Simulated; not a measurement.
**What other settings do to the phonons of BaCS3 (built on the sites of a database entry of BaCO3)**

Wanted: the effect of changed and faulty phonon settings on BaCS3 (built on the sites of a database entry of BaCO3).

Main program and level: unnamed code; DFT PBEsol, scalar-relativistic, plane waves, PAW.

The structure was built from a prototype and need not be the compound's stable phase.

### Step 1. Starting point

The structure is trigonal, space group R3m (No. 160). Conventional cell: a = 6.478 Å, b = 6.478 Å, c = 9.141 Å, α = 90.00°, β = 90.00°, γ = 120.00°. Nearest to Ba lie 4 C at 3.16 to 3.74 Å and 12 S at 3.24 to 3.63 Å. Nearest to C lie 6 S at 1.71 to 3.60 Å and 4 Ba at 3.16 to 3.74 Å. Nearest to S lie 2 C at 1.71 to 3.60 Å and 4 Ba at 3.24 to 3.63 Å. Farther neighbours and most contacts between anions are not listed.

### Step 2. Zone-centre response

The cell comes from relaxations at this level that are not shown. The zone centre comes first: it holds the modes that light can see, as far as symmetry allows. The response to a homogeneous field gives the Born charges and the dielectric tensor, and its change with displacement the Raman tensors.

Input file input.yaml:

```yaml
crystal:
  lattice:
    - [3.2391003176, 1.8700954403, 3.0470884048]
    - [-3.2391003176, 1.8700954403, 3.0470884048]
    - [0.0, -3.7401908806, 3.0470884048]
  atoms:
    - { symbol: Ba, position: [0.1057154144, 0.1057154144, 0.1057154144] }
    - { symbol: C, position: [0.4513926755, 0.4513926755, 0.4513926755] }
    - { symbol: S, position: [0.1386536028, 0.5961196436, 0.5961196436] }
    - { symbol: S, position: [0.5961196436, 0.1386536028, 0.5961196436] }
    - { symbol: S, position: [0.5961196436, 0.5961196436, 0.1386536028] }
kpoints:
  mp_grid: { grid: [6, 6, 6] }
hamiltonian:
  xc: pbesol
scf:
  occupations: { method: fixed }
output:
  eigenvalues: true
phonons:
  method: dfpt
  dielectric: true
  rigid_motions: translations
  raman: true
```

Run with:

```sh
dft run input.yaml --threads 8 --pin off --max-ram 14336MiB --backend cpu --events-out ev --progress --plain --runs-dir out
```

Numbers of over 12 decimals in the logs are rounded to 6 here.

What it wrote:

```text
Engine: dft, aarch64-unknown-linux-gnu
Pseudopotentials: kind: paw
Pseudopotential: Ba, paw, valence charge 10, recommended cutoff 420 eV (normal), Ba.paw
Pseudopotential: C, paw, valence charge 4, recommended cutoff 420 eV (normal), C.paw
Pseudopotential: S, paw, valence charge 6, recommended cutoff 420 eV (normal), S.paw
Functional definition: PBEsol
  exchange = pbesol_x
  correlation = pbesol_c
Crystal: 5 atoms, lattice volume = 110.745 Å³
Basis set: ecut = 420 eV, 2165 PW (Γ), exchange–correlation on 72×72×72 points (8 copies of the dense FFT grid, shifted against one another)
Bands: 21, of which v1, the nominal top of the filled ones, is band 16 counted from 1 (15 counted from 0)
Symmetry: 6 space group operations
k-points: 112 of 216 (irreducible under 1 space group operation, time reversal used)
Non-local potential: Ba, projectors of the file, l = 0: 3, l = 1: 2, l = 2: 2, l = 3: 2
Non-local potential: C, projectors of the file, l = 0: 2, l = 1: 2, l = 2: 1
Non-local potential: S, projectors of the file, l = 0: 2, l = 1: 2, l = 2: 2
PAW form: soft (Blöchl's): semilocal exchange-correlation on the pseudo side does not see the compensation charge
PAW frozen core: Ba, regenerated for the run's functional, and the local potential with it (the file was generated under x = pbe(κ = 0.804, μ = 0.219515), c = pbe(β = 0.066725))
PAW frozen core: C, regenerated for the run's functional, and the local potential with it (the file was generated under x = pbe(κ = 0.804, μ = 0.219515), c = pbe(β = 0.066725))
PAW frozen core: S, regenerated for the run's functional, and the local potential with it (the file was generated under x = pbe(κ = 0.804, μ = 0.219515), c = pbe(β = 0.066725))
PAW one-centre angular grid: Ba, 194 points (default); XC on 64 Gauss nodes
PAW one-centre angular grid: C, 110 points (default); XC on 64 Gauss nodes
PAW one-centre angular grid: S, 110 points (default); XC on 64 Gauss nodes
Initial density: superposition of atomic densities (neutral atoms: chi_scale 0, normalization atom), corrected by the library's trained network
Initial wavefunctions: pseudopotential atomic-orbital guess
Functional: x = pbesol(κ = 0.804, μ = 0.123457), c = pbesol(β = 0.046)
SCF iter   1: F=—  HF=-8767.755925 eV  |F-HF|=—  |Δ(HF+E_count)|=         —  Δρ=5.03e-3  dr2=3.91e-2  ethr=1.77e-3  ⟨swp⟩=4.8  Hψ=11100  notcnv=0  defer=317
preconditioner: auto → Resta (q_TF=auto, 2.218 Å⁻¹)  ε∞=4.1  [insulator: Δε(μ)=0.709 eV  Ē_g=11.006 eV  n_scr=20 (ndim 8)  ℏωp=19.3 eV  f_vac=0.000  ε∞_Penn≈4.1]
SCF iter   2: F=—  HF=-8767.745696 eV  |F-HF|=—  |Δ(HF+E_count)|=   1.02e-2  Δρ=2.19e-3  dr2=8.24e-3  ethr=1.22e-4  ⟨swp⟩=2.5  Hψ=4417  notcnv=0  defer=335
SCF iter   3: F=—  HF=-8767.744740 eV  |F-HF|=—  |Δ(HF+E_count)|=   9.56e-4  Δρ=8.98e-4  dr2=1.16e-3  ethr=2.58e-5  ⟨swp⟩=2.5  Hψ=3535  notcnv=0  defer=335
SCF iter   4: F=—  HF=-8767.744731 eV  |F-HF|=—  |Δ(HF+E_count)|=   9.28e-6  Δρ=2.82e-4  dr2=6.43e-5  ethr=3.61e-6  ⟨swp⟩=2.4  Hψ=4101  notcnv=0  defer=335
SCF iter   5: F=—  HF=-8767.744771 eV  |F-HF|=—  |Δ(HF+E_count)|=   3.95e-5  Δρ=6.20e-5  dr2=8.41e-6  ethr=2.01e-7  ⟨swp⟩=2.6  Hψ=4073  notcnv=0  defer=335
SCF iter   6: F=—  HF=-8767.744770 eV  |F-HF|=—  |Δ(HF+E_count)|=   9.04e-7  Δρ=1.25e-5  dr2=1.94e-7  ethr=2.63e-8  ⟨swp⟩=2.0  Hψ=3224  notcnv=0  defer=129
SCF iter   7: F=—  HF=-8767.744773 eV  |F-HF|=—  |Δ(HF+E_count)|=   2.92e-6  Δρ=2.85e-6  dr2=1.17e-8  ethr=6.05e-10  ⟨swp⟩=2.0  Hψ=3741  notcnv=0  defer=124
SCF iter   8: F=—  HF=-8767.744773 eV  |F-HF|=—  |Δ(HF+E_count)|=   1.90e-9  Δρ=5.17e-7  dr2=3.47e-10  ethr=3.64e-11  ⟨swp⟩=2.0  Hψ=3598  notcnv=0  defer=124
SCF iter   9: F=-8767.744773 eV  HF=-8767.744773 eV  |F-HF|=1.64e-11  |Δ(HF+E_count)|=  3.02e-10  Δρ=1.04e-7  dr2=1.40e-11  ethr=1.00e-12  ⟨swp⟩=12.7  Hψ=19315  notcnv=0
SCF 1 converged in 9 iterations: F = -8767.744773 eV  dr2 = 1.40e-11
  greatest PAW one-centre occupation: 0.954 electrons in one spin orbital (limit 2), on the Ba atom at site 0 (counted from 0), in its partial waves of l = 0
NSCF: frozen V_eff on 6 k-points
DFPT response loops at Γ: preconditioner auto → Resta (q_TF=auto, 2.218 Å⁻¹)  ε∞=9.3 (no band partly filled); β = 1.00, the filter's whole step (`scf.mixing.beta` (0.50) is not read by the response loops at its default; to damp them type it under 1.00, their step now; it binds the ground state too); Broyden in place of MSR1
── the response to a field inside a basis, on 8×8×8 k-points: an SCF that follows is theirs, and a resumed run solves both again ──
Bands: 17, of which v1, the nominal top of the filled ones, is band 16 counted from 1 (15 counted from 0)
k-points: 60
Initial density: handed on by an earlier stage of this run
Initial wavefunctions: pseudopotential atomic-orbital guess (no wavefunctions were taken with the density)
Eigensolver: Dense (60 Hₖ)
SCF iter   1: F=—  HF=-8767.739804 eV  |F-HF|=—  |Δ(HF+E_count)|=         —  Δρ=1.03e-4  dr2=3.01e-6  ethr=1.00e-1
preconditioner: auto → Resta (q_TF=auto, 2.218 Å⁻¹)  ε∞=5.8  [insulator: Δε(μ)=0.718 eV  Ē_g=8.864 eV  n_scr=20 (ndim 8)  ℏωp=19.3 eV  f_vac=0.000  ε∞_Penn≈5.8]
SCF iter   2: F=—  HF=-8767.739806 eV  |F-HF|=—  |Δ(HF+E_count)|=   1.58e-6  Δρ=5.39e-5  dr2=6.82e-7  ethr=9.40e-9
SCF iter   3: F=—  HF=-8767.739807 eV  |F-HF|=—  |Δ(HF+E_count)|=   7.16e-7  Δρ=1.22e-5  dr2=8.74e-8  ethr=2.13e-9
SCF iter   4: F=—  HF=-8767.739807 eV  |F-HF|=—  |Δ(HF+E_count)|=   2.28e-8  Δρ=1.46e-6  dr2=2.56e-9  ethr=2.73e-10
SCF iter   5: F=—  HF=-8767.739807 eV  |F-HF|=—  |Δ(HF+E_count)|=   1.04e-9  Δρ=2.65e-7  dr2=1.06e-10  ethr=8.00e-12
SCF iter   6: F=-8767.739807 eV  HF=-8767.739807 eV  |F-HF|=3.64e-12  |Δ(HF+E_count)|=  7.28e-11  Δρ=5.42e-8  dr2=4.89e-12  ethr=1.00e-12
SCF 1 converged in 6 iterations: F = -8767.739807 eV  dr2 = 4.89e-12
DFPT response loops at Γ: preconditioner auto → Resta (q_TF=auto, 2.218 Å⁻¹)  ε∞=9.1 (no band partly filled); β = 1.00, the filter's whole step (`scf.mixing.beta` (0.50) is not read by the response loops at its default; to damp them type it under 1.00, their step now; it binds the ground state too); Broyden in place of MSR1
DFPT response loops at Γ: mixed as the last ones told, above
WARN: field response: ε∞ stands inside a basis, on 8×8×8 points; the force constants stand on the 6×6×6 k-mesh, whose period is 12.65 times the interband length at k = (-0.5000, -0.5000, -0.5000), direct gap 0.691 eV, under 14: take them and everything formed from them as unconverged, and compare with a denser kpoints.mp_grid
SCF converged after 9 iterations
Free energy (F): -8767.744773 eV
Harris-Foulkes:  -8767.744773 eV  (|F-HF|=1.64e-11)
Internal energy: -8767.744773 eV  (E = F + TS)
E sigma→0 (E₀):  -8767.744773 eV
Fermi energy:    6.738064 eV
--- Per-component energies (eV) ---
  E_band       = -61.735713
  E_kinetic    = 577.976259
  E_local      = -795.970507  (includes V_loc(G=0)·N_el)
  E_nonlocal   = 171.375473
  E_hartree    = 250.027564
  E_xc         = -502.968504
  E_vxc        = -457.004402  (∫ρ·V_xc dr)
  E_paw        = -6987.925587  (= ΣΔE_a)
  E_vpaw       = -58.167665  (= ΣTr[D̂ρ^β])
  E_aug_tail   = 0.000009  (compensation charges beyond the density's cutoff)
  E_ewald      = -1480.617862
  E_core_change = 0.358382  (= ΣΔE_core)
  E_smearing   = -0.000000  (= −TS)
  E_closure    = 0.000000  (closes the sum)
  Σ components = -8767.744773   (vs F -8767.744773, Δ=0.00e0)
--- Band table (eV; the first three rows and the last of 112) ---
  k-point 0: bands = [... 12 lower, 4.3965, 5.7166, 5.7166, 5.9799, 8.1980, 9.1461, 9.1461, 9.2093, ... 1 higher]
  k-point 1: bands = [... 12 lower, 4.4656, 5.4588, 5.5089, 5.8011, 8.2092, 9.3047, 9.5209, 9.5866, ... 1 higher]
  k-point 2: bands = [... 12 lower, 4.3327, 5.2011, 5.2073, 5.4512, 8.3919, 9.7316, 10.3059, 10.5838, ... 1 higher]
  k-point 111: bands = [... 12 lower, 4.8288, 6.2056, 6.2056, 6.7381, 7.4291, 9.3914, 10.9079, 10.9079, ... 1 higher]
--- Phonons (Γ-DFPT): 6 representative perturbations + reference, on 112 of 216 k-points (Σ response iterations 18) ---
  k mesh reduced under 1 symmetry operation, with k and −k counted as one. Each operation leaves every solved perturbation unchanged. A smaller set is not considered because the run solves the response to a homogeneous field
  ASR residual: 5.303e-5 → 0.000e0 eV/Å²; symmetrization residual: 1.421e-6 eV/Å²
  ASR residual per site (eV/Å²): 5.30e-5 4.05e-5 4.01e-5 4.01e-5 4.01e-5
  Γ frequencies (cm⁻¹): 0.00 0.00 0.00 54.47 107.61 107.61 123.20 123.20 129.47 300.90 300.90 489.26 524.55 906.23 906.23
  ε∞ (high-frequency dielectric tensor):
        7.013689     0.000000     0.000000
        0.000000     7.013689     0.000000
        0.000000     0.000000     4.543386
  ε⁰ (static dielectric tensor: ions relaxed, cell fixed):
       13.213949    -0.000000    -0.000000
       -0.000000    13.213949     0.000000
       -0.000000     0.000000    21.848220
  ε⁰ − ε∞ (ionic part):
        6.200260    -0.000000    -0.000000
       -0.000000     6.200260     0.000000
       -0.000000     0.000000    17.304835
  softest optical mode at Γ: 54.47 cm⁻¹; the repairs (sum rule, projections) moved no ω² at Γ by more than (1.18 cm⁻¹)²
  Born effective charges Z* (e; rows j = field, columns β = displacement):
    site 0:
         3.05208    0.00000    0.00000
        -0.00000    3.05208    0.00000
         0.00000    0.00000    2.67939
    site 1:
         2.84070    0.00000    0.00000
        -0.00000    2.84070    0.00000
         0.00000   -0.00000   -0.96295
    site 2:
        -2.32141   -0.61861    0.16137
        -0.61861   -1.60711    0.09317
         0.24560    0.14180   -0.57214
    site 3:
        -2.32141    0.61861   -0.16137
         0.61861   -1.60711    0.09317
        -0.24560    0.14180   -0.57214
    site 4:
        -1.24995   -0.00000   -0.00000
        -0.00000   -2.67857   -0.18634
        -0.00000   -0.28360   -0.57214
  Z* charge neutrality: 1.944e-3 e pre-enforcement
  solved inside a basis spanned on kpoints, on 8×8×8 k-points transformed towards the longest dipole: ε∞ is read to err by 2.4e-2, Z* by 1.7e-2 e (field_mesh: kpoints solves on kpoints); Z* is corrected for what the basis lacks
  Raman tensors (in the event stream and the table raman_tensors.tsv): an entry may err by 5.4e-2 Å², one of the second-order susceptibility by 3.1e-1 pm/V (basis, points and sum rule); their sum over the sites missed zero by 4.838e-4 Å² ahead of its enforcement
  optical modes at Γ without the LO–TO term, one row a degenerate level:
      ω (cm⁻¹)  modes    IR ((D/Å)²/amu)  static Raman (Å⁴/amu)  depolarisation
         54.47      1             2.6515                 2.2361           0.639
        107.61      2             6.3044               243.2579           0.750
        123.20      2             0.5905               442.1678           0.750
        129.47      1             0.0000                 0.0000               —
        300.90      2             0.4449               416.8530           0.750
        489.26      1             0.5307               812.1515           0.032
        524.55      1             0.6853               361.9484           0.062
        906.23      2            45.7271               514.7773           0.750
  optical modes at Γ + LO–TO along q̂ = [1.0000, 0.0000, 0.0000]:
      ω (cm⁻¹)  modes    IR ((D/Å)²/amu)  static Raman (Å⁴/amu)  depolarisation
         54.47      1             2.6515                 2.2361           0.639
        107.61      1             3.1522               121.6289           0.750
        121.24      1             0.0826               274.3164           0.750
        123.20      1             0.2952               221.0839           0.750
        129.47      1             0.0000                 0.0000               —
        144.11      1             2.8291                48.5633           0.750
        300.90      1             0.2225               208.4265           0.750
        301.95      1             0.2379               137.5769           0.750
        489.26      1             0.5307               812.1515           0.032
        524.55      1             0.6853               361.9484           0.062
        906.23      1            22.8635               257.3886           0.750
        940.63      1            23.3839               169.6770           0.750
  optical modes at Γ + LO–TO along q̂ = [0.0000, 1.0000, 0.0000]:
      ω (cm⁻¹)  modes    IR ((D/Å)²/amu)  static Raman (Å⁴/amu)  depolarisation
         54.47      1             2.6515                 2.2361           0.639
        107.61      1             3.1522               121.6289           0.750
        121.24      1             0.0826               274.3164           0.750
        123.20      1             0.2952               221.0839           0.750
        129.47      1             0.0000                 0.0000               —
        144.11      1             2.8291                48.5633           0.750
        300.90      1             0.2225               208.4265           0.750
        301.95      1             0.2379               137.5769           0.750
        489.26      1             0.5307               812.1515           0.032
        524.55      1             0.6853               361.9484           0.062
        906.23      1            22.8635               257.3886           0.750
        940.63      1            23.3839               169.6770           0.750
  optical modes at Γ + LO–TO along q̂ = [0.0000, 0.0000, 1.0000]:
      ω (cm⁻¹)  modes    IR ((D/Å)²/amu)  static Raman (Å⁴/amu)  depolarisation
        107.61      2             6.3044               243.2579           0.750
        118.21      1             2.5407                84.0766           0.018
        123.20      2             0.5905               442.1678           0.750
        129.47      1             0.0000                 0.0000               —
        300.90      2             0.4449               416.8530           0.750
        491.47      1             0.4885              1148.2568           0.035
        527.62      1             0.8384               133.3951           0.072
        906.23      2            45.7271               514.7773           0.750
```

It took 3.5 min on 8 threads of Arm Neoverse N1, shared host; peak memory 2.4 GiB.

This step gave:

```
gap on the k-mesh                                       : 0.6910 eV
volume per atom                                         : 22.15 Å³
sum-rule residual before enforcement                    : 5.30e-5 eV/Å²
miss of the charge sum rule                             : 0.001944 e
estimated error of the dielectric tensor                : 0.02397
estimated error of the Born charges                     : 0.01745 e
point group                                             : 3m
highest optical mode at the zone centre (no LO-TO term) : 906.2 cm⁻¹
lowest optical zone-centre mode                         : 54.47 cm⁻¹
mean high-frequency dielectric constant                 : 6.190
largest Born charge (third of the trace)                : 2.928 e
mean static dielectric constant                         : 16.09
top of the zone-centre spectrum with the field          : 940.6 cm⁻¹
```

Without the LO-TO term. Patterns of degenerate modes are one choice out of their space. The modes at Γ (shares of kinetic energy by element, %):

```csv
mode,frequency (cm⁻¹),symmetry,Ba %,C %,S %
1,0.0,acoustic,56,5,39
2,0.0,acoustic,56,5,39
3,0.0,acoustic,56,5,39
4,54.5,A1,44,5,51
5,107.6,E,35,6,58
6,107.6,E,35,6,58
7,123.2,E,8,2,90
8,123.2,E,8,2,90
9,129.5,A2,0,0,100
10,300.9,E,1,4,95
11,300.9,E,1,4,95
12,489.3,A1,0,72,28
13,524.5,A1,0,19,81
14,906.2,E,0,83,17
15,906.2,E,0,83,17
```

Displacements in mode 4 (54.5 cm⁻¹), the largest set to 1:
```
Ba1  0.00  0.00  0.78
C2   0.00  0.00 -0.88
S3   0.01  0.01 -1.00
S4  -0.01  0.01 -1.00
S5   0.00 -0.01 -1.00
```

Displacements in mode 13 (524.5 cm⁻¹), the largest set to 1:
```
Ba1  0.00  0.00  0.00
C2   0.00  0.00  1.00
S3  -0.63 -0.36 -0.12
S4   0.63 -0.36 -0.12
S5   0.00  0.73 -0.12
```

Before it was imposed, the acoustic sum rule was missed by 5.3e-5 eV/Å² and the charge sum rule by 0.0019 e. Small misses are needed for a sound result but don't prove that mesh and cutoff are converged. The lowest optical mode is real, 54.5 cm⁻¹.

The log warns of the k mesh: “the force constants stand on the 6×6×6 k-mesh, whose period is 12.65 times the interband length at k = (-0.5000, -0.5000, -0.5000), direct gap 0.691 eV, under 14: take them and everything formed from them as unconverged”.

(Continued in part 2 of 3.)

[Logs are printed without paths, hosts, clocks, repeated set-up lines and the standing remarks that a program may print on its own settings, such as how far it seeks lower states.]

[Hosts, paths, dates, database ids (printed as entryN), source tags and the programs' standing remarks are cut or masked in the printed files.]
